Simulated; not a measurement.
## Electron–phonon scattering in TiCuAg in the AlB2 type

Aim: how strongly do electrons couple to phonons in TiCuAg in the AlB2 type, and what resistivity does that give?

Calculated with an electronic-structure code; DFT PBEsol, scalar-relativistic, plane waves, PAW.

The structure was built from a prototype and need not be the compound's stable phase.

**1. The structure**

The structure is hexagonal, space group P-6m2 (No. 187). Conventional cell: a = 3.712 Å, b = 3.712 Å, c = 3.898 Å, α = 90.00°, β = 90.00°, γ = 120.00°. Ti has 6 Ag at 2.90 Å and 6 Cu at 2.90 Å nearest. Nearest to Cu lie 3 Ag at 2.14 Å and 6 Ti at 2.90 Å. Ag has 3 Cu at 2.14 Å and 6 Ti at 2.90 Å nearest. Farther neighbours are not listed.

**2. Rough relaxation**

Large forces or a large pressure at the start call for a first relaxation with loose thresholds.

File input.yaml:

```yaml
crystal:
  lattice:
    - [3.71224, 0.0, 0.0]
    - [-1.85612, 3.2149, 0.0]
    - [0.0, 0.0, 3.89786]
  atoms:
    - { symbol: Ti, position: [0.0, 0.0, 0.0] }
    - { symbol: Cu, position: [0.33333333, 0.66666667, 0.5] }
    - { symbol: Ag, position: [0.66666667, 0.33333333, 0.5] }
kpoints:
  mp_grid: { grid: [6, 6, 6] }
hamiltonian:
  xc: pbesol
scf:
  occupations: { method: gaussian, width: 0.1 }
output:
  forces: true
  stress: true
  eigenvalues: true
relax:
  adjacent_minimum: "off"
  f_tol: 0.05
  max_steps: 80
  cell: { stress_tol: 0.5 }
```

Launch:

```console
dft run input.yaml --threads 4 --pin off --max-ram 10240MiB --backend cpu --events-out ev --progress --plain --runs-dir out
```

Numbers of over 12 decimals in the logs are rounded to 6 here.

The log of the run:

```text
The last accepted step is kept in <dir> (removed where the run ends without a failure and the disk answers)
Engine: dft, aarch64-unknown-linux-gnu
Pseudopotentials: kind: paw
Pseudopotential: Ti, paw, valence charge 12, recommended cutoff 420 eV (normal), Ti.paw
Pseudopotential: Cu, paw, valence charge 19, recommended cutoff 420 eV (normal), Cu.paw
Pseudopotential: Ag, paw, valence charge 19, recommended cutoff 420 eV (normal), Ag.paw
Functional definition: PBEsol
  exchange = pbesol_x
  correlation = pbesol_c
Crystal: 3 atoms, lattice volume = 46.519 Å³
Basis set: ecut = 420 eV, 913 PW (Γ), exchange–correlation on 50×50×54 points (8 copies of the dense FFT grid, shifted against one another)
Bands: 30, of which v1, the nominal top of the filled ones, is band 25 counted from 1 (24 counted from 0)
Symmetry: 12 space group operations
Space group: P-6m2 (ITA 187), of the structure as read, at distance tolerance 3.6e-5 Å
k-points: 28 of 216 (time reversal used)
Non-local potential: Ti, projectors of the file, l = 0: 3, l = 1: 2, l = 2: 3, l = 3: 1
Non-local potential: Cu, projectors of the file, l = 0: 3, l = 1: 2, l = 2: 3, l = 3: 1
Non-local potential: Ag, projectors of the file, l = 0: 3, l = 1: 2, l = 2: 2, l = 3: 1
PAW form: soft (Blöchl's): semilocal exchange-correlation on the pseudo side does not see the compensation charge
PAW frozen core: Ti, regenerated for the run's functional, and the local potential with it (the file was generated under x = pbe(κ = 0.804, μ = 0.219515), c = pbe(β = 0.066725))
PAW frozen core: Cu, regenerated for the run's functional, and the local potential with it (the file was generated under x = pbe(κ = 0.804, μ = 0.219515), c = pbe(β = 0.066725))
PAW frozen core: Ag, regenerated for the run's functional, and the local potential with it (the file was generated under x = pbe(κ = 0.804, μ = 0.219515), c = pbe(β = 0.066725))
PAW one-centre angular grid: Ti, 590 points (default); XC on 64 Gauss nodes
PAW one-centre angular grid: Cu, 590 points (default); XC on 64 Gauss nodes
PAW one-centre angular grid: Ag, 590 points (default); XC on 64 Gauss nodes
Initial density: superposition of atomic densities (neutral atoms: chi_scale 0, normalization atom), corrected by the library's trained network
Initial wavefunctions: pseudopotential atomic-orbital guess
Functional: x = pbesol(κ = 0.804, μ = 0.123457), c = pbesol(β = 0.046)
SCF iter   1: F=—  HF=-16581.962699 eV  |F-HF|=—  |Δ(HF+E_count)|=         —  Δρ=1.39e-2  dr2=6.33e-2  ethr=1.77e-3  ⟨swp⟩=4.4  Hψ=2733  notcnv=0
preconditioner: auto → Kerker (q_TF=auto, 2.761 Å⁻¹)  [metal: Δε(μ)=0.039 eV  Ē_g=5.803 eV  σ=0.100 eV  W_gap=0.22  n_scr=20 (ndim 8)  ℏωp=27.8 eV  f_vac=0.000  D(μ)=4.74/eV (n_scr^D=70)]
SCF iter   2: F=—  HF=-16581.950430 eV  |F-HF|=—  |Δ(HF+E_count)|=   1.23e-2  Δρ=4.65e-3  dr2=1.18e-2  ethr=1.27e-4  ⟨swp⟩=2.1  Hψ=1426  notcnv=0  defer=6
SCF iter   3: F=—  HF=-16581.948246 eV  |F-HF|=—  |Δ(HF+E_count)|=   2.18e-3  Δρ=2.37e-3  dr2=2.69e-3  ethr=2.37e-5  ⟨swp⟩=2.3  Hψ=1275  notcnv=0  defer=6
SCF iter   4: F=—  HF=-16581.947717 eV  |F-HF|=—  |Δ(HF+E_count)|=   5.29e-4  Δρ=5.60e-4  dr2=1.37e-4  ethr=5.37e-6  ⟨swp⟩=2.0  Hψ=1019  notcnv=0  defer=6
SCF iter   5: F=—  HF=-16581.947725 eV  |F-HF|=—  |Δ(HF+E_count)|=   8.35e-6  Δρ=2.31e-4  dr2=2.32e-5  ethr=2.74e-7  ⟨swp⟩=2.0  Hψ=1256  notcnv=0  defer=6
SCF iter   6: F=—  HF=-16581.947714 eV  |F-HF|=—  |Δ(HF+E_count)|=   1.11e-5  Δρ=4.72e-5  dr2=1.02e-6  ethr=4.65e-8  ⟨swp⟩=2.4  Hψ=1254  notcnv=0  defer=6
SCF iter   7: F=—  HF=-16581.947715 eV  |F-HF|=—  |Δ(HF+E_count)|=   4.38e-7  Δρ=3.20e-5  dr2=4.49e-7  ethr=2.04e-9  ⟨swp⟩=2.1  Hψ=1499  notcnv=0  defer=6
SCF iter   8: F=-16581.947715 eV  HF=-16581.947715 eV  |F-HF|=5.22e-8  |Δ(HF+E_count)|=   7.50e-8  Δρ=7.19e-6  dr2=3.38e-8  ethr=2.00e-10  ⟨swp⟩=3.8  Hψ=3156  notcnv=0
SCF 1 converged in 8 iterations: F = -16581.947715 eV  dr2 = 3.38e-8
  greatest PAW one-centre occupation: 1.001 electrons in one spin orbital (limit 2), on the Ag atom at site 2 (counted from 0), in its partial waves of l = 0
relax step   1: F+E_penalty+E_count = -16581.94771458 eV  Δ(F+E_penalty+E_count) = +0.000e0 eV  max|allowed force component| = 1.018e-16 eV/Å  Δτ_max = 0.0000 Å  P = +24.470 GPa  Ω = 46.519 Å³  (8 SCF iters, dr2 threshold 1.00e-7 eV, accepted)
Crystal: 3 atoms, lattice volume = 49.583 Å³
Basis set: ecut = 420 eV, 949 PW (Γ), exchange–correlation on 50×50×54 points (8 copies of the dense FFT grid, shifted against one another)
Initial density: handed on by an earlier stage of this run
Initial wavefunctions: those handed on with the density
iter 1 solved again at ethr=4.28e-4 eV; its pass at ethr=3.10e-3 eV (dr2=2.14e-1 eV) is discarded
SCF iter   1: F=—  HF=-16582.949792 eV  |F-HF|=—  |Δ(HF+E_count)|=         —  Δρ=1.74e-2  dr2=2.13e-1  ethr=4.28e-4  ⟨swp⟩=1.0  Hψ=4685  notcnv=0
preconditioner: auto → Kerker (q_TF=auto, 2.732 Å⁻¹)  [metal: Δε(μ)=0.031 eV  Ē_g=5.552 eV  σ=0.100 eV  W_gap=0.17  n_scr=20 (ndim 8)  ℏωp=26.9 eV  f_vac=0.000  D(μ)=3.63/eV (n_scr^D=40)]
SCF iter   2: F=—  HF=-16582.925865 eV  |F-HF|=—  |Δ(HF+E_count)|=   2.39e-2  Δρ=6.25e-3  dr2=4.22e-2  ethr=4.27e-4  ⟨swp⟩=2.0  Hψ=930  notcnv=0
SCF iter   3: F=—  HF=-16582.919093 eV  |F-HF|=—  |Δ(HF+E_count)|=   6.77e-3  Δρ=3.42e-3  dr2=7.80e-3  ethr=8.44e-5  ⟨swp⟩=2.0  Hψ=1077  notcnv=0
SCF iter   4: F=—  HF=-16582.918011 eV  |F-HF|=—  |Δ(HF+E_count)|=   1.08e-3  Δρ=1.73e-3  dr2=1.11e-3  ethr=1.56e-5  ⟨swp⟩=2.1  Hψ=1122  notcnv=0
SCF iter   5: F=—  HF=-16582.917831 eV  |F-HF|=—  |Δ(HF+E_count)|=   1.80e-4  Δρ=4.37e-4  dr2=1.02e-4  ethr=2.22e-6  ⟨swp⟩=2.0  Hψ=1251  notcnv=0
SCF iter   6: F=—  HF=-16582.917752 eV  |F-HF|=—  |Δ(HF+E_count)|=   7.88e-5  Δρ=1.53e-4  dr2=1.70e-5  ethr=2.03e-7  ⟨swp⟩=2.0  Hψ=1478  notcnv=0
SCF iter   7: F=—  HF=-16582.917752 eV  |F-HF|=—  |Δ(HF+E_count)|=   1.86e-7  Δρ=6.76e-5  dr2=2.81e-6  ethr=3.40e-8  ⟨swp⟩=2.0  Hψ=1263  notcnv=0
SCF iter   8: F=-16582.917751 eV  HF=-16582.917751 eV  |F-HF|=1.15e-7  |Δ(HF+E_count)|=   5.15e-7  Δρ=1.54e-5  dr2=1.40e-7  ethr=6.00e-10  ⟨swp⟩=4.3  Hψ=3785  notcnv=0
SCF 2 converged in 8 iterations: F = -16582.917751 eV  dr2 = 1.40e-7
relax step   2: F+E_penalty+E_count = -16582.91775135 eV  Δ(F+E_penalty+E_count) = -9.700e-1 eV  max|allowed force component| = 9.560e-17 eV/Å  Δτ_max = 0.0000 Å  P = +7.018 GPa  Ω = 49.583 Å³  energy of the carried Pulay correction = -9.814e-4 eV  (8 SCF iters, dr2 threshold 3.00e-7 eV, accepted)
Crystal: 3 atoms, lattice volume = 49.460 Å³
[...]
[... from here on, the SCF cycles and remarks between the steps are left out ...]
relax step   4: F+E_penalty+E_count = -16583.80171696 eV  Δ(F+E_penalty+E_count) = -3.939e-1 eV  max|allowed force component| = 9.686e-17 eV/Å  Δτ_max = 0.0000 Å  P = +0.425 GPa  Ω = 48.595 Å³  energy of the carried Pulay correction = -7.505e-4 eV  (7 SCF iters, dr2 threshold 3.00e-7 eV, accepted)
relax step   5: F+E_penalty+E_count = -16584.13445237 eV  Δ(F+E_penalty+E_count) = -3.327e-1 eV  max|allowed force component| = 1.246e-17 eV/Å  Δτ_max = 0.0000 Å  P = -0.109 GPa  Ω = 47.278 Å³  energy of the carried Pulay correction = -3.719e-4 eV  (7 SCF iters, dr2 threshold 3.00e-7 eV, accepted)
relax step   6: F+E_penalty+E_count = -16584.42187618 eV  Δ(F+E_penalty+E_count) = -2.874e-1 eV  max|allowed force component| = 7.710e-17 eV/Å  Δτ_max = 0.0000 Å  P = +0.174 GPa  Ω = 45.717 Å³  energy of the carried Pulay correction = +9.791e-5 eV  (7 SCF iters, dr2 threshold 3.00e-7 eV, accepted)
relax step   7: F+E_penalty+E_count = -16584.67178016 eV  Δ(F+E_penalty+E_count) = -2.499e-1 eV  max|allowed force component| = 1.966e-17 eV/Å  Δτ_max = 0.0000 Å  P = +0.992 GPa  Ω = 44.069 Å³  energy of the carried Pulay correction = +6.150e-4 eV  (6 SCF iters, dr2 threshold 3.00e-7 eV, accepted)
relax step   8: F+E_penalty+E_count = -16584.74903644 eV  Δ(F+E_penalty+E_count) = -7.726e-2 eV  max|allowed force component| = 4.973e-17 eV/Å  Δτ_max = 0.0000 Å  P = -5.531 GPa  Ω = 44.656 Å³  energy of the carried Pulay correction = +3.869e-4 eV  (7 SCF iters, dr2 threshold 3.00e-7 eV, accepted)
relax step   9: F+E_penalty+E_count = -16584.77430540 eV  Δ(F+E_penalty+E_count) = -2.527e-2 eV  max|allowed force component| = 2.313e-17 eV/Å  Δτ_max = 0.0000 Å  P = +0.460 GPa  Ω = 43.126 Å³  energy of the carried Pulay correction = +9.069e-4 eV  (7 SCF iters, dr2 threshold 3.00e-7 eV, accepted)
relax step  10: F+E_penalty+E_count = -16584.84774637 eV  Δ(F+E_penalty+E_count) = -7.344e-2 eV  max|allowed force component| = 4.703e-17 eV/Å  Δτ_max = 0.0000 Å  P = +3.494 GPa  Ω = 43.126 Å³  stress off target by 4.96e0 GPa  SCF on the basis re-selected at this cell (its energy is not comparable with the rows above)  (7 SCF iters)
relax step  11: F+E_penalty+E_count = -16584.86444591 eV  Δ(F+E_penalty+E_count) = -1.670e-2 eV  max|allowed force component| = 1.696e-17 eV/Å  Δτ_max = 0.0000 Å  P = +0.998 GPa  Ω = 43.804 Å³  energy of the carried Pulay correction = -2.390e-4 eV  (6 SCF iters, dr2 threshold 3.00e-7 eV, accepted)
relax step  12: F+E_penalty+E_count = -16584.86693666 eV  Δ(F+E_penalty+E_count) = -2.491e-3 eV  max|allowed force component| = 1.927e-17 eV/Å  Δτ_max = 0.0000 Å  P = +0.320 GPa  Ω = 43.991 Å³  energy of the carried Pulay correction = -3.160e-4 eV  (6 SCF iters, dr2 threshold 3.00e-7 eV, accepted)
relax step  13: F+E_penalty+E_count = -16584.86707239 eV  Δ(F+E_penalty+E_count) = -1.357e-4 eV  max|allowed force component| = 2.737e-17 eV/Å  Δτ_max = 0.0000 Å  P = +0.004 GPa  Ω = 44.092 Å³  energy of the carried Pulay correction = -3.460e-4 eV  (6 SCF iters, dr2 threshold 3.00e-7 eV, accepted)
iter 1 solved again at ethr=5.89e-9 eV; its pass at ethr=3.10e-3 eV (dr2=2.95e-6 eV) is discarded
SCF iter   1: F=—  HF=-16584.867358 eV  |F-HF|=—  |Δ(HF+E_count)|=         —  Δρ=4.09e-4  dr2=1.72e-6  ethr=5.89e-9  ⟨swp⟩=3.0  Hψ=5194  notcnv=0
preconditioner: auto → none  [metal: Δε(μ)=0.033 eV  Ē_g=5.909 eV  σ=0.100 eV  W_gap=0.19  n_scr=8 (ndim 8)  ℏωp=28.5 eV  f_vac=0.000  D(μ)=3.08/eV (n_scr^D=32)]
SCF iter   2: F=—  HF=-16584.867366 eV  |F-HF|=—  |Δ(HF+E_count)|=   8.09e-6  Δρ=2.04e-4  dr2=4.21e-7  ethr=3.44e-9  ⟨swp⟩=1.0  Hψ=840  notcnv=0
SCF iter   3: F=—  HF=-16584.867372 eV  |F-HF|=—  |Δ(HF+E_count)|=   5.69e-6  Δρ=1.22e-5  dr2=3.17e-8  ethr=8.42e-10  ⟨swp⟩=1.1  Hψ=842  notcnv=0
iter 4 did not close the SCF: its close was put off for the readings that it lacked (scf_convergence_deferred on its scf_iter line)
SCF iter   4: F=-16584.867372 eV  HF=-16584.867372 eV  |F-HF|=1.53e-10  |Δ(HF+E_count)|=   2.22e-9  Δρ=1.38e-6  dr2=3.04e-10  ethr=6.34e-11  ⟨swp⟩=2.0  Hψ=1219  notcnv=0
iter 5 did not close the SCF: its close was put off for the readings that it lacked (scf_convergence_deferred on its scf_iter line)
SCF iter   5: F=-16584.867372 eV  HF=-16584.867372 eV  |F-HF|=2.55e-11  |Δ(HF+E_count)|=  5.09e-11  Δρ=4.42e-7  dr2=4.17e-11  ethr=1.00e-12  ⟨swp⟩=2.0  Hψ=1329  notcnv=0
SCF iter   6: F=-16584.867372 eV  HF=-16584.867372 eV  |F-HF|=3.64e-12  |Δ(HF+E_count)|=    0.00e0  Δρ=1.39e-7  dr2=2.65e-12  ethr=1.00e-12  ⟨swp⟩=1.9  Hψ=1987  notcnv=0
SCF 14 converged in 6 iterations: F = -16584.867372 eV  dr2 = 2.65e-12
relax step  14: F+E_penalty+E_count = -16584.86737190 eV  Δ(F+E_penalty+E_count) = -2.995e-4 eV  max|allowed force component| = 2.506e-17 eV/Å  Δτ_max = 0.0000 Å  P = -0.001 GPa  Ω = 44.092 Å³  stress off target by 1.42e-2 GPa  SCF on the basis re-selected at this cell (its energy is not comparable with the rows above)  (6 SCF iters)
basis re-selected at this cell: Δ(F+E_penalty+E_count) = -2.995e-4 eV, ΔP = -0.006 GPa vs the last step (what re-selecting the basis moved, of the pressure what is left beyond the Pulay correction that the steps carried, after the strain that the cell walked since its last selection, with what the two solves' SCF thresholds leave and, on support functions, any second-order correction that the steps lacked; it is no m [...]
SCF converged after 6 iterations
Free energy (F): -16584.867372 eV
Harris-Foulkes:  -16584.867372 eV  (|F-HF|=3.64e-12)
Internal energy: -16584.851951 eV  (E = F + TS)
E sigma→0 (E₀):  -16584.859661 eV
Entropy (-TS):   -0.015421 eV (-5.140 meV/atom)
Fermi energy:    16.556516 eV
--- Per-component energies (eV) ---
  E_band       = -743.868010
  E_kinetic    = 1100.361637
  E_local      = -7445.963915  (includes V_loc(G=0)·N_el)
  E_nonlocal   = 478.412935
  E_hartree    = 3310.327558
  E_xc         = -371.292862
  E_vxc        = -473.797995  (∫ρ·V_xc dr)
  E_paw        = -6478.894036  (= ΣΔE_a)
  E_vpaw       = -1023.536565  (= ΣTr[D̂ρ^β])
  E_aug_tail   = 0.000673  (compensation charges beyond the density's cutoff)
  E_ewald      = -7178.472267
  E_core_change = 0.668326  (= ΣΔE_core)
  E_smearing   = -0.015421  (= −TS)
  E_closure    = 0.000000  (closes the sum)
  Σ components = -16584.867372   (vs F -16584.867372, Δ=0.00e0)
--- Forces (eV/Å), atoms counted from 1 ---
  atom   1  Ti     0.00000000    -0.00000000     0.00000000
  atom   2  Cu     0.00000000     0.00000000     0.00000000
  atom   3  Ag     0.00000000    -0.00000000     0.00000000
  max |Σ_I F_I| component: 8.10e-18 eV/Å
--- Stress (GPa, compression-positive) ---
        0.004960       0.000000      -0.000000
        0.000000       0.004960      -0.000000
       -0.000000      -0.000000      -0.014153
  P = ⅓ Tr σ = -0.0014 GPa (-0.014 kbar)
--- Band table (eV; the first three rows and the last of 28) ---
  k-point 0: bands = [... 21 lower, 14.2775, 14.2775, 15.6683, 15.6683, 15.6937, 19.3192, 19.3192, 21.5501, ... 1 higher]
  k-point 1: bands = [... 21 lower, 14.0242, 14.0242, 16.4648, 16.4648, 16.4744, 18.4564, 18.4564, 21.8068, ... 1 higher]
  k-point 2: bands = [... 21 lower, 13.6273, 14.1681, 17.4454, 17.4454, 17.7824, 17.7824, 17.8256, 22.0495, ... 1 higher]
  k-point 27: bands = [... 21 lower, 14.3878, 15.6916, 15.8716, 16.6192, 16.8212, 18.2172, 19.3896, 20.1256, ... 1 higher]
--- Relaxed structure (12 steps of the walk, 12 accepted, 2 SCFs on fresh bases) ---
  F+E_penalty+E_count = -16584.86737190 eV   max|allowed force component| = 2.506e-17 eV/Å   (the final SCF, on the basis selected at the relaxed cell)
  cell:  # Å, volume = 44.0925 Å³
    - [4.393955, 3.7842609599140726e-17, 9.604052559621086e-18]
    - [-2.196978, 3.805277, -4.8020262798105385e-18]
    - [1.0084266701774455e-17, 0, 2.637076]
  atoms:
    - { symbol: Ti, position: [0, 0, 0] }
    - { symbol: Cu, position: [0.333333, 0.666667, 0.500000] }
    - { symbol: Ag, position: [0.666667, 0.333333, 0.500000] }
```

Elapsed: 20 s, on 4 threads of Arm Neoverse V1, shared host; peak memory 0.45 GiB.

Step by step:

```tsv
step	energy less that of the first step (eV)	largest force component (eV/Å)	pressure (GPa)	volume (Å³)
1	0.0000	0.0000	24.47	46.52
2	-0.9700	0.0000	7.02	49.58
3	-1.4601	0.0000	2.51	49.46
4	-1.8540	0.0000	0.42	48.60
5	-2.1867	0.0000	-0.11	47.28
6	-2.4742	0.0000	0.17	45.72
7	-2.7241	0.0000	0.99	44.07
8	-2.8013	0.0000	-5.53	44.66
9	-2.8266	0.0000	0.46	43.13
10*	-2.9000	0.0000	3.49	43.13
11	-2.9167	0.0000	1.00	43.80
12	-2.9192	0.0000	0.32	43.99
13	-2.9194	0.0000	0.00	44.09
14*	-2.9197	0.0000	0.00	44.09
```

Relaxation steps marked * repeat the geometry before them on a plane-wave basis chosen anew for their cell, so energy and pressure can jump there.

Forces are held to the 12 operations that the run works with; a distortion that breaks them can't arise in this run.

```tsv
cell as run	before	after	change
a (Å)	3.712	4.394	+18.4 %
b (Å)	3.712	4.394	+18.4 %
c (Å)	3.898	2.637	-32.3 %
volume (Å³/atom)	15.51	14.70	-5.2 %
```

The relaxed structure:

```
Ti Cu Ag
1.0
     4.39396    0.00000    0.00000
    -2.19698    3.80528    0.00000
     0.00000    0.00000    2.63708
Ti Cu Ag
1 1 1
Direct
  0.00000 0.00000 0.00000
  0.33333 0.66667 0.50000
  0.66667 0.33333 0.50000
```

This step gave:

```
pressure          : -0.001411 GPa
volume per atom   : 14.70 Å³
metallic on mesh  : yes
gap on the k-mesh : 0 eV
```

The largest force is now zero by symmetry and the largest stress component 0.014 GPa.

**3. Relaxing cell and atoms**

The structure is brought to rest under this functional.

input.yaml, the sections that differ from step 2:

```yaml
crystal:
  lattice:
    - [4.3939552304, 0.0, 0.0]
    - [-2.1969776152, 3.8052768526, 0.0]
    - [0.0, 0.0, 2.6370757431]
  atoms:
    - { symbol: Ti, position: [0.0, 0.0, 0.0] }
    - { symbol: Cu, position: [0.3333333333, 0.6666666667, 0.5] }
    - { symbol: Ag, position: [0.6666666667, 0.3333333333, 0.5] }
kpoints:
  mp_grid: { grid: [9, 9, 12] }
relax:
  adjacent_minimum: "off"
  f_tol: 0.005
  max_steps: 80
  cell: { stress_tol: 0.05 }
# hamiltonian, scf, output: as in step 2
```

The log of the run:

```text
[the first part of the log is left out]
  E_paw        = -6478.747634  (= ΣΔE_a)
  E_vpaw       = -1023.287161  (= ΣTr[D̂ρ^β])
  E_aug_tail   = 0.000681  (compensation charges beyond the density's cutoff)
  E_ewald      = -7184.069940
  E_core_change = 0.668326  (= ΣΔE_core)
  E_smearing   = -0.010333  (= −TS)
  E_closure    = -0.000000  (closes the sum)
  Σ components = -16584.913023   (vs F -16584.913023, Δ=0.00e0)
[...]
--- Stress (GPa, compression-positive) ---
        0.002600       0.000000       0.000000
        0.000000       0.002600       0.000000
        0.000000       0.000000       0.007152
  P = ⅓ Tr σ = 0.0041 GPa (0.041 kbar)
--- Band table (eV; the first three rows and the last of 84) ---
[...]
--- Relaxed structure (4 steps of the walk, 4 accepted, 1 SCFs on fresh bases) ---
[...]
cell:  # Å, volume = 43.9903 Å³
    - [4.400379, 0.0, 0.0]
    - [-2.200189, 3.810840, 0.0]
    - [0.0, 0.0, 2.623289]
  atoms:
    - { symbol: Ti, position: [0, 0, 0.0] }
    - { symbol: Cu, position: [0.333333, 0.666667, 0.5] }
    - { symbol: Ag, position: [0.666667, 0.333333, 0.5] }
```

The job ended after 17 s (4 threads; peak memory 0.51 GiB; 65 s of CPU time).

Step by step:

```tsv
step	energy less that of the first step (eV)	largest force component (eV/Å)	pressure (GPa)	volume (Å³)
1	0.0000	0.0000	-0.29	44.09
2	-0.0010	0.0000	0.04	43.98
3	-0.0010	0.0000	-0.04	44.00
4	-0.0010	0.0000	0.00	43.99
5	-0.0010	0.0000	0.00	43.99
```

The log counts 1 steps on a newly chosen plane-wave basis, not all of them marked here; energy and pressure can jump at such steps.

```tsv
conventional cell, symmetrised	before	after	change
a (Å)	4.394	4.400	+0.1 %
b (Å)	4.394	4.400	+0.1 %
c (Å)	2.637	2.623	-0.5 %
volume (Å³/atom)	14.70	14.66	-0.2 %
```

Final coordinates:

```
Ti Cu Ag
1.0
     4.40038    0.00000    0.00000
    -2.20019    3.81084    0.00000
     0.00000    0.00000    2.62329
Ti Cu Ag
1 1 1
Cartesian
  0.0000 0.0000 0.0000
  0.0000 2.5406 1.3116
  2.2002 1.2703 1.3116
```

Numbers from this step:

* pressure: 0.004117 GPa
* volume per atom: 14.66 Å³

The largest force is now zero by symmetry and the largest stress component 0.0072 GPa.

[end of part 1 of 4]

[Logs are printed without paths, hosts, clocks, repeated set-up lines and the standing remarks that a program may print on its own settings, such as how far it seeks lower states.]

[Hosts, paths, dates, database ids (printed as entryN), source tags and the programs' standing remarks are cut or masked in the printed files.]
